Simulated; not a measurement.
# Dielectric response of CaF2 (111) films, part 2 of 3

How well do thin fluorite CaF2 (111) films screen a perpendicular field?

Plane-wave DFT, PBE, built-in PAW (the session's first sound run).

So far. Step 12 (Atoms held, 9 atoms, units 3, field 0.05 V/Å): The dipole is 0.0198 e·Å, and the gap on the mesh 6.588 eV. Step 13 (Single point, 9 atoms, units 3, field -0.05 V/Å): The dipole is -0.0198 e·Å, and the gap on the mesh 6.588 eV.

### Step 14. Response with the atoms held, 9 atoms, units 3

This step: plane-wave DFT, PBE, built-in PAW; response to a field along the normal, atoms held.

Local field over the applied field, running mean. From the potentials at -0.05 and 0.05 V/Å; running mean over 3.152 Å, taken twice. The local field over applied field by z:

z (Å), local field over applied field and a bar from the least value:
```
        5      0.993 ##############################
        6      0.959 ############################
        7      0.867 #######################
        8      0.723 ###############
        9      0.575 #######
       10      0.479 ##
       11      0.442 
       12      0.437 
       13      0.438 
       14      0.437 
       15      0.444 
       16      0.487 ###
       17      0.591 ########
       18      0.742 ################
       19      0.881 ########################
       20      0.965 ############################
       21      0.995 ##############################
```

The induced dipole is that of a conductor 5.55 Å thick.

### Step 15. Relaxing the film, 12 atoms, units 4

This step: plane-wave DFT, PBE, built-in PAW.

System of this step: CaF2 (111), 4 units. The cell holds 12 atoms: 8 F and 4 Ca. Its edges and angles: a = 3.861 Å, b = 3.861 Å, c = 29.033 Å, α = 90.0°, β = 90.0°, γ = 120.0°. It derives from CaF2 (fluorite CaF2). Vacuum lies along c.

File input.yaml:

```yaml
crystal:
  lattice:
    - [3.86080303, 0.0, 0.0]
    - [-1.93040151, 3.3435535, 0.0]
    - [0.0, 0.0, 29.0331636442]
  atoms:
    - { symbol: F, position: [0.66666667, 0.33333333, 0.3099903307] }
    - { symbol: Ca, position: [0.33333333, 0.66666667, 0.3371345692] }
    - { symbol: F, position: [0.0, 0.0, 0.3642788077] }
    - { symbol: F, position: [0.33333333, 0.66666667, 0.4185672846] }
    - { symbol: Ca, position: [0.0, 0.0, 0.4457115231] }
    - { symbol: F, position: [0.66666667, 0.33333333, 0.4728557615] }
    - { symbol: F, position: [0.0, 0.0, 0.5271442385] }
    - { symbol: Ca, position: [0.66666667, 0.33333333, 0.5542884769] }
    - { symbol: F, position: [0.33333333, 0.66666667, 0.5814327154] }
    - { symbol: F, position: [0.66666667, 0.33333333, 0.6357211923] }
    - { symbol: Ca, position: [0.33333333, 0.66666667, 0.6628654308] }
    - { symbol: F, position: [0.0, 0.0, 0.6900096693] }
kpoints:
  mp_grid: { grid: [12, 12, 1] }
hamiltonian:
  xc: pbe
scf:
  occupations: { method: fixed }
  convergence: { dr2_threshold: 1.0e-09 }
efield:
  axis: 3
  dipole_correction: true
  ramp_position: 0.97
  ramp_width: 0.06
relax:
  f_tol: 0.003
  max_steps: 100
output:
  write_potential: true
  write_density: true
  volumetric_format: npy
```

Command:

```console
dft run input.yaml --threads 4 --pin off --max-ram 16384MiB --backend cpu --events-out ev --progress --plain --runs-dir out
```

Wall time 45 s (4 threads of Arm Neoverse V1, shared host); peak memory 0.9 GiB.

Step by step:

```csv
step,energy less that of the first step (eV),largest force component (eV/Å)
1,0.0000,0.1692
2,-0.0174,0.0653
3,-0.0197,0.0282
4,-0.0201,0.0046
5,-0.0201,0.0009
```

The run keeps the 6 symmetry operations that it works with, so distortions that break them were not tested.

The atoms that moved most (Å):

```
atom     dx     dy      dz  length
  F1  0.000  0.000  -0.117   0.117
 F12  0.000  0.000   0.117   0.117
Ca11  0.000  0.000   0.077   0.077
 Ca2  0.000  0.000  -0.077   0.077
  F4  0.000  0.000  -0.057   0.057
  F9  0.000  0.000   0.057   0.057
  F3  0.000  0.000  -0.052   0.052
 F10  0.000  0.000   0.052   0.052
```

The relaxation took 5 steps and lowered the energy by 0.020 eV; the largest force on the free atoms ends at 8.6e-4 eV/Å.

The gap is 6.74 eV, with the valence edge 8.14 eV and the conduction edge 1.40 eV under the upper vacuum level.

### Step 16. The relaxed film, single point, 12 atoms, units 4

File input.yaml:

```yaml
crystal:
  lattice:
    - [3.8608030283, -2.9e-09, 0.0]
    - [-1.9304015116, 3.3435535029, 0.0]
    - [0.0, 0.0, 29.0331636442]
  atoms:
    - { symbol: F, position: [0.6666666667, 0.3333333333, 0.3059510941] }
    - { symbol: Ca, position: [0.3333333333, 0.6666666667, 0.3344904709] }
    - { symbol: F, position: [0.0, 0.0, 0.3624809066] }
    - { symbol: F, position: [0.3333333333, 0.6666666667, 0.4166082631] }
    - { symbol: Ca, position: [0.0, 0.0, 0.4446399191] }
    - { symbol: F, position: [0.6666666667, 0.3333333333, 0.4725080381] }
    - { symbol: F, position: [0.0, 0.0, 0.5274919711] }
    - { symbol: Ca, position: [0.6666666667, 0.3333333333, 0.5553600819] }
    - { symbol: F, position: [0.3333333333, 0.6666666667, 0.5833917325] }
    - { symbol: F, position: [0.6666666667, 0.3333333333, 0.6375190896] }
    - { symbol: Ca, position: [0.3333333333, 0.6666666667, 0.6655095295] }
    - { symbol: F, position: [0.0, 0.0, 0.6940489036] }
kpoints:
  mp_grid: { grid: [12, 12, 1] }
hamiltonian:
  xc: pbe
scf:
  occupations: { method: fixed }
  convergence: { dr2_threshold: 1.0e-09 }
efield:
  axis: 3
  dipole_correction: true
  ramp_position: 0.97
  ramp_width: 0.06
output:
  eigenvalues: true
  write_potential: true
  write_density: true
  volumetric_format: npy
```

Elapsed: 15 s, on 4 threads; peak memory 0.99 GiB; 58 s of CPU time.

The gap is 6.74 eV, with the valence edge 8.14 eV and the conduction edge 1.40 eV under the upper vacuum level.

### Step 17. Atoms held, 12 atoms, units 4, field 0.05 V/Å

input.yaml: that of step 16 with these lines changed.

```diff
@@ -24,3 +24,3 @@
   occupations: { method: fixed }
-  convergence: { dr2_threshold: 1.0e-09 }
+  convergence: { dr2_threshold: 1.0e-10 }
 efield:
@@ -30,4 +30,4 @@
   ramp_width: 0.06
+  amplitude: 0.05
 output:
-  eigenvalues: true
   write_potential: true
```

Run time: 17 s. Hardware: 4 threads; peak memory 0.97 GiB; 67 s of CPU time.

The dipole is 0.0262 e·Å, and the gap on the mesh 6.533 eV.

### Step 18. Single point, 12 atoms, units 4, field -0.05 V/Å

input.yaml: that of step 17 with these lines changed.

```diff
@@ -30,3 +30,3 @@
   ramp_width: 0.06
-  amplitude: 0.05
+  amplitude: -0.05
 output:
```

Run time: 17 s. Hardware: 4 threads; peak memory 0.97 GiB; 68 s of CPU time.

The dipole is -0.0262 e·Å, and the gap on the mesh 6.533 eV.

### Step 19. Response with the atoms held, 12 atoms, units 4

This step: plane-wave DFT, PBE, built-in PAW; response to a field along the normal, atoms held.

Local field over the applied field, running mean. From the potentials at -0.05 and 0.05 V/Å; running mean over 3.152 Å, taken twice. Local field over applied field against z:

```
z (Å)  local field over applied field
    4                           0.995
    5                           0.993
    6                           0.957
    7                           0.864
    8                           0.718
    9                           0.571
   10                           0.477
   11                           0.441
   12                           0.438
   13                           0.440
   14                           0.442
   15                           0.442
   16                           0.440
   17                           0.438
   18                           0.440
   19                           0.475
   20                           0.567
   21                           0.713
   22                           0.859
   23                           0.955
   24                           0.992
```

The induced dipole is that of a conductor 7.34 Å thick.

### Step 20. Relaxing in the field, 12 atoms, units 4, field 0.05 V/Å

This step: plane-wave DFT, PBE, built-in PAW.

The same pair of relaxations in the field for this thickness.

input.yaml: that of step 18 with these lines changed.

```diff
@@ -30,3 +30,6 @@
   ramp_width: 0.06
-  amplitude: -0.05
+  amplitude: 0.05
+relax:
+  f_tol: 0.0006
+  max_steps: 70
 output:
```

Wall time 37 s (4 threads); peak memory 0.88 GiB.

Hardly anything moved in the relaxation; the energy changed by under 0.2 meV an atom.

The relaxation took 4 steps and lowered the energy by 4.2e-4 eV; the largest force on the free atoms ends at 1.4e-4 eV/Å.

The dipole is 0.0428 e·Å, and the gap on the mesh 6.701 eV.

### Step 21. Field on, atoms free, 12 atoms, units 4, field -0.05 V/Å

input.yaml: that of step 20 with these lines changed.

```diff
@@ -30,3 +30,3 @@
   ramp_width: 0.06
-  amplitude: 0.05
+  amplitude: -0.05
 relax:
```

The job ended after 37 s (4 threads; peak memory 0.88 GiB).

Hardly anything moved in the relaxation; the energy changed by under 0.2 meV an atom.

The relaxation took 4 steps and lowered the energy by 4.2e-4 eV; the largest force on the free atoms ends at 1.4e-4 eV/Å.

The dipole is -0.0428 e·Å, and the gap on the mesh 6.701 eV.

### Step 22. Response with the atoms relaxed, 12 atoms, units 4

This step: plane-wave DFT, PBE, built-in PAW; response to a field along the normal, atoms relaxed.

Local field over the applied field, running mean. From the potentials at -0.05 and 0.05 V/Å; running mean over 3.152 Å, taken twice. Local field over applied field against z:

z (Å), local field over applied field and a bar:
```
      4.0      0.996 ##############################
      4.5      0.997 ##############################
      5.0      0.988 ##############################
      5.5      0.953 #############################
      6.0      0.934 ############################
      6.5      0.908 ###########################
      7.0      0.793 #######################
      7.5      0.644 ##################
      8.0      0.508 ##############
      8.5      0.402 ##########
      9.0      0.288 #######
      9.5      0.143 ##
     10.0      0.091 
     10.5      0.098 
     11.0      0.098 
     11.5      0.095 
     12.0      0.086 
     12.5      0.099 
     13.0      0.111 #
     13.5      0.115 #
     14.0      0.114 #
     14.5      0.112 #
     15.0      0.114 #
     15.5      0.115 #
     16.0      0.112 #
     16.5      0.100 
     17.0      0.086 
     17.5      0.094 
     18.0      0.098 
     18.5      0.099 
     19.0      0.091 
     19.5      0.135 ##
     20.0      0.279 ######
     20.5      0.396 ##########
     21.0      0.500 ##############
     21.5      0.634 ##################
     22.0      0.783 #######################
     22.5      0.904 ###########################
     23.0      0.934 ############################
     23.5      0.950 ############################
     24.0      0.987 ##############################
     24.5      0.997 ##############################
```

The induced dipole is that of a conductor 12.01 Å thick.

### Step 23. Relaxing the film, 15 atoms, units 5

This step: plane-wave DFT, PBE, built-in PAW.

System of this step: CaF2 (111), 5 units. The cell holds 15 atoms: 10 F and 5 Ca. Its edges and angles: a = 3.861 Å, b = 3.861 Å, c = 32.185 Å, α = 90.0°, β = 90.0°, γ = 120.0°. It derives from CaF2 (fluorite CaF2). Vacuum lies along c.

File input.yaml:

```yaml
crystal:
  lattice:
    - [3.86080303, 0.0, 0.0]
    - [-1.93040151, 3.3435535, 0.0]
    - [0.0, 0.0, 32.185496114]
  atoms:
    - { symbol: F, position: [0.66666667, 0.33333333, 0.2796290593] }
    - { symbol: Ca, position: [0.33333333, 0.66666667, 0.3041147193] }
    - { symbol: F, position: [0.0, 0.0, 0.3286003794] }
    - { symbol: F, position: [0.33333333, 0.66666667, 0.3775716996] }
    - { symbol: Ca, position: [0.0, 0.0, 0.4020573597] }
    - { symbol: F, position: [0.66666667, 0.33333333, 0.4265430198] }
    - { symbol: F, position: [0.0, 0.0, 0.4755143399] }
    - { symbol: Ca, position: [0.66666667, 0.33333333, 0.5] }
    - { symbol: F, position: [0.33333333, 0.66666667, 0.5244856601] }
    - { symbol: F, position: [0.66666667, 0.33333333, 0.5734569802] }
    - { symbol: Ca, position: [0.33333333, 0.66666667, 0.5979426403] }
    - { symbol: F, position: [0.0, 0.0, 0.6224283004] }
    - { symbol: F, position: [0.33333333, 0.66666667, 0.6713996206] }
    - { symbol: Ca, position: [0.0, 0.0, 0.6958852807] }
    - { symbol: F, position: [0.66666667, 0.33333333, 0.7203709407] }
kpoints:
  mp_grid: { grid: [12, 12, 1] }
hamiltonian:
  xc: pbe
scf:
  occupations: { method: fixed }
  convergence: { dr2_threshold: 1.0e-09 }
efield:
  axis: 3
  dipole_correction: true
  ramp_position: 0.97
  ramp_width: 0.06
relax:
  f_tol: 0.003
  max_steps: 100
output:
  write_potential: true
  write_density: true
  volumetric_format: npy
```

Wall time 73 s (4 threads); peak memory 1.1 GiB; 4.8 min of CPU time.

Relaxation path:

```csv
step,energy less that of the first step (eV),largest force component (eV/Å)
1,0.0000,0.1692
2,-0.0218,0.0646
3,-0.0251,0.0250
4,-0.0255,0.0096
5,-0.0255,0.0026
```

Forces are held to the 6 operations that the run works with; a distortion that breaks them can't arise in this run.

The atoms that moved most (Å):

| atom | dx | dy | dz | length |
| --- | --- | --- | --- | --- |
| F15 | 0.000 | 0.000 | 0.148 | 0.148 |
| F1 | 0.000 | 0.000 | -0.148 | 0.148 |
| Ca14 | 0.000 | 0.000 | 0.107 | 0.107 |
| Ca2 | 0.000 | 0.000 | -0.107 | 0.107 |
| F12 | 0.000 | 0.000 | 0.087 | 0.087 |
| F4 | 0.000 | 0.000 | -0.087 | 0.087 |
| F13 | 0.000 | 0.000 | 0.083 | 0.083 |
| F3 | 0.000 | 0.000 | -0.083 | 0.083 |

The relaxation took 5 steps and lowered the energy by 0.026 eV; the largest force on the free atoms ends at 0.0026 eV/Å.

The gap is 6.77 eV, with the valence edge 8.15 eV and the conduction edge 1.38 eV under the upper vacuum level.

### Step 24. Single point on the relaxed film, 15 atoms, units 5

File input.yaml:

```yaml
crystal:
  lattice:
    - [3.8608030283, -2.9e-09, 0.0]
    - [-1.9304015116, 3.3435535029, 0.0]
    - [0.0, 0.0, 32.185496114]
  atoms:
    - { symbol: F, position: [0.6666666667, 0.3333333333, 0.2750386669] }
    - { symbol: Ca, position: [0.3333333333, 0.6666666667, 0.3007793866] }
    - { symbol: F, position: [0.0, 0.0, 0.3260360764] }
    - { symbol: F, position: [0.3333333333, 0.6666666667, 0.374861491] }
    - { symbol: Ca, position: [0.0, 0.0, 0.4001512383] }
    - { symbol: F, position: [0.6666666667, 0.3333333333, 0.4252997343] }
    - { symbol: F, position: [0.0, 0.0, 0.4748585111] }
    - { symbol: Ca, position: [0.6666666667, 0.3333333333, 0.4999999994] }
    - { symbol: F, position: [0.3333333333, 0.6666666667, 0.5251414884] }
    - { symbol: F, position: [0.6666666667, 0.3333333333, 0.5747002659] }
    - { symbol: Ca, position: [0.3333333333, 0.6666666667, 0.5998487615] }
    - { symbol: F, position: [0.0, 0.0, 0.6251385095] }
    - { symbol: F, position: [0.3333333333, 0.6666666667, 0.6739639242] }
    - { symbol: Ca, position: [0.0, 0.0, 0.6992206134] }
    - { symbol: F, position: [0.6666666667, 0.3333333333, 0.7249613331] }
kpoints:
  mp_grid: { grid: [12, 12, 1] }
hamiltonian:
  xc: pbe
scf:
  occupations: { method: fixed }
  convergence: { dr2_threshold: 1.0e-09 }
efield:
  axis: 3
  dipole_correction: true
  ramp_position: 0.97
  ramp_width: 0.06
output:
  eigenvalues: true
  write_potential: true
  write_density: true
  volumetric_format: npy
```

It took 24 s on 4 threads; peak memory 1.2 GiB.

The gap is 6.77 eV, with the valence edge 8.15 eV and the conduction edge 1.38 eV under the upper vacuum level.

### Step 25. Atoms held, 15 atoms, units 5, field 0.05 V/Å

input.yaml: that of step 24 with these lines changed.

```diff
@@ -27,3 +27,3 @@
   occupations: { method: fixed }
-  convergence: { dr2_threshold: 1.0e-09 }
+  convergence: { dr2_threshold: 1.0e-10 }
 efield:
@@ -33,4 +33,4 @@
   ramp_width: 0.06
+  amplitude: 0.05
 output:
-  eigenvalues: true
   write_potential: true
```

Run time: 28 s. Hardware: 4 threads; peak memory 1.2 GiB.

The dipole is 0.0326 e·Å, and the gap on the mesh 6.461 eV.

### Step 26. Single point, 15 atoms, units 5, field -0.05 V/Å

input.yaml: that of step 25 with these lines changed.

```diff
@@ -33,3 +33,3 @@
   ramp_width: 0.06
-  amplitude: 0.05
+  amplitude: -0.05
 output:
```

Wall time 28 s (4 threads); peak memory 1.2 GiB; 1.8 min of CPU time.

The dipole is -0.0326 e·Å, and the gap on the mesh 6.461 eV.

### Step 27. Response with the atoms held, 15 atoms, units 5

This step: plane-wave DFT, PBE, built-in PAW; response to a field along the normal, atoms held.

Local field over the applied field, running mean. From the potentials at -0.05 and 0.05 V/Å; running mean over 3.152 Å, taken twice. The local field over applied field by z:

| z (Å) | local field over applied field |
| --- | --- |
| 4 | 0.984 |
| 5 | 0.992 |
| 6 | 0.955 |
| 7 | 0.860 |
| 8 | 0.714 |
| 9 | 0.567 |
| 10 | 0.475 |
| 11 | 0.440 |
| 12 | 0.438 |
| 13 | 0.440 |
| 14 | 0.441 |
| 15 | 0.442 |
| 16 | 0.442 |
| 17 | 0.442 |
| 18 | 0.442 |
| 19 | 0.440 |
| 20 | 0.438 |
| 21 | 0.439 |
| 22 | 0.465 |
| 23 | 0.545 |
| 24 | 0.684 |
| 25 | 0.835 |
| 26 | 0.942 |
| 27 | 0.989 |
| 28 | 0.998 |

The induced dipole is that of a conductor 9.14 Å thick.

### Step 28. Relaxing in the field, 15 atoms, units 5, field 0.05 V/Å

This step: plane-wave DFT, PBE, built-in PAW.

input.yaml: that of step 26 with these lines changed.

```diff
@@ -33,3 +33,6 @@
   ramp_width: 0.06
-  amplitude: -0.05
+  amplitude: 0.05
+relax:
+  f_tol: 0.0006
+  max_steps: 70
 output:
```

Wall time 50 s (4 threads); peak memory 1.1 GiB.

The relaxation took 3 steps and lowered the energy by 5.1e-4 eV; the largest force on the free atoms ends at 4.8e-4 eV/Å.

The dipole is 0.0530 e·Å, and the gap on the mesh 6.693 eV.

### Step 29. Field on, atoms free, 15 atoms, units 5, field -0.05 V/Å

input.yaml: that of step 28 with these lines changed.

```diff
@@ -33,3 +33,3 @@
   ramp_width: 0.06
-  amplitude: 0.05
+  amplitude: -0.05
 relax:
```

Run time: 50 s. Hardware: 4 threads; peak memory 1.1 GiB.

The relaxation took 3 steps and lowered the energy by 5.1e-4 eV; the largest force on the free atoms ends at 4.8e-4 eV/Å.

The dipole is -0.0530 e·Å, and the gap on the mesh 6.693 eV.

### Step 30. Response with the atoms relaxed, 15 atoms, units 5

This step: plane-wave DFT, PBE, built-in PAW; response to a field along the normal, atoms relaxed.

Local field over the applied field, running mean. From the potentials at -0.05 and 0.05 V/Å; running mean over 3.152 Å, taken twice. The local field over applied field by z:

z (Å), local field over applied field and a bar:
```
        4      0.988 ##############################
        5      0.986 ##############################
        6      0.932 ############################
        7      0.783 #######################
        8      0.501 ##############
        9      0.283 ######
       10      0.096 
       11      0.099 
       12      0.086 
       13      0.108 #
       14      0.110 #
       15      0.110 #
       16      0.107 #
       17      0.110 #
       18      0.109 #
       19      0.110 #
       20      0.088 
       21      0.099 
       22      0.097 
       23      0.228 #####
       24      0.457 ############
       25      0.727 #####################
       26      0.929 ############################
       27      0.974 #############################
       28      0.998 ##############################
```

The induced dipole is that of a conductor 14.87 Å thick.

(Part 2 of 3 ends here.)

[Logs are printed without paths, hosts, clocks, repeated set-up lines and the standing remarks that a program may print on its own settings, such as how far it seeks lower states.]

[Hosts, paths, dates, database ids (printed as entryN), source tags and the programs' standing remarks are cut or masked in the printed files.]

[Maps of the electrostatic potential energy from the program leave out the sawtooth potential of an applied field or a dipole correction, so their vacuum need not be flat; planar profiles and work functions include it.]
